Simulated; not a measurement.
**Simulated STM of Nb(110)-(rectangular two-atom cell)-Br, hollow site**

The cell holds 9 atoms: 8 Nb and 1 Br. Cell: a = 4.667 Å, b = 3.300 Å, c = 26.423 Å, α = 90.0°, β = 90.0°, γ = 90.0°. Vacuum lies along c.

```xyz
9
Lattice="4.6669 0.0000 0.0000 0.0000 3.3000 0.0000 0.0000 0.0000 26.4233" Properties=species:S:1:pos:R:3
Nb    0.0000    0.0000    8.5000
Nb    2.3335    1.6500    8.5000
Nb    0.0000    1.6500   10.8335
Nb    2.3335    0.0000   10.8335
Nb   -0.0009    0.0000   13.1011
Nb    2.3295    1.6500   13.1427
Nb    0.0465    1.6500   15.4157
Nb    2.2989    0.0000   15.3768
Br    4.1447    0.0000   17.4516
```

| Item | Value |
| --- | --- |
| method | plane-wave DFT, PBE-D3(BJ), built-in PAW; Tersoff-Hamann images (and 3 further levels or steps) |
| program | unnamed code |
| settings of one run | cutoff 420 eV, 14×18×1 k-mesh, Fermi-Dirac occupations, smearing width 0.05 eV, surface Nb(110)-(rectangular two-atom cell)-Br, hollow site, biases (-0.2, -0.7, -1.5, 0.2, 0.7, 1.5) V, heights (3, 5) Å |
| cost | 6 runs, 9.4 min in all on 4 threads of Intel Xeon Platinum 8259CL at 2.50GHz (Skylake/Cascade Lake), shared host (the runs of this entry) |
| notes | This run has no spin polarisation although its electron count is odd. The program’s warnings: xc potential rough in thin density. The in-plane cell was held at the value typed in, not relaxed. Spin-orbit coupling is left out. |
| work function | 3.88 eV |
| filled states, sample bias -0.2 V, setpoint the mean density at 3 Å | corrugation 0.36 Å, highest over Br |
| filled states, sample bias -0.2 V, setpoint the mean density at 5 Å | corrugation 0.16 Å, highest over Br |
| filled states, sample bias -0.7 V, setpoint the mean density at 3 Å | corrugation 0.47 Å, highest over Br |
| filled states, sample bias -0.7 V, setpoint the mean density at 5 Å | corrugation 0.19 Å, highest over Br |
| filled states, sample bias -1.5 V, setpoint the mean density at 3 Å | corrugation 0.59 Å, highest over Br |
| filled states, sample bias -1.5 V, setpoint the mean density at 5 Å | corrugation 0.21 Å, highest over Br |
| empty states, sample bias +0.2 V, setpoint the mean density at 3 Å | corrugation 0.40 Å, highest over Br |
| empty states, sample bias +0.2 V, setpoint the mean density at 5 Å | corrugation 0.13 Å, highest over Br |
| empty states, sample bias +0.7 V, setpoint the mean density at 3 Å | corrugation 0.53 Å, highest over Br |
| empty states, sample bias +0.7 V, setpoint the mean density at 5 Å | corrugation 0.19 Å, highest over Br |
| empty states, sample bias +1.5 V, setpoint the mean density at 3 Å | corrugation 0.59 Å, highest over Br |
| empty states, sample bias +1.5 V, setpoint the mean density at 5 Å | corrugation 0.20 Å, highest over Br |

The bright spots lie over Br in the filled states and over Br in the empty states, with corrugations from 0.13 to 0.59 Å. Between 3 and 5 Å the density falls as exp(−2κz) with κ from 0.99 to 1.20 Å⁻¹, so the current drops by a factor of 7.2 to 11 per ångström.

[Logs are printed without paths, hosts, clocks, repeated set-up lines and the standing remarks that a program may print on its own settings, such as how far it seeks lower states.]

[Hosts, paths, dates, database ids (printed as entryN), source tags and the programs' standing remarks are cut or masked in the printed files.]
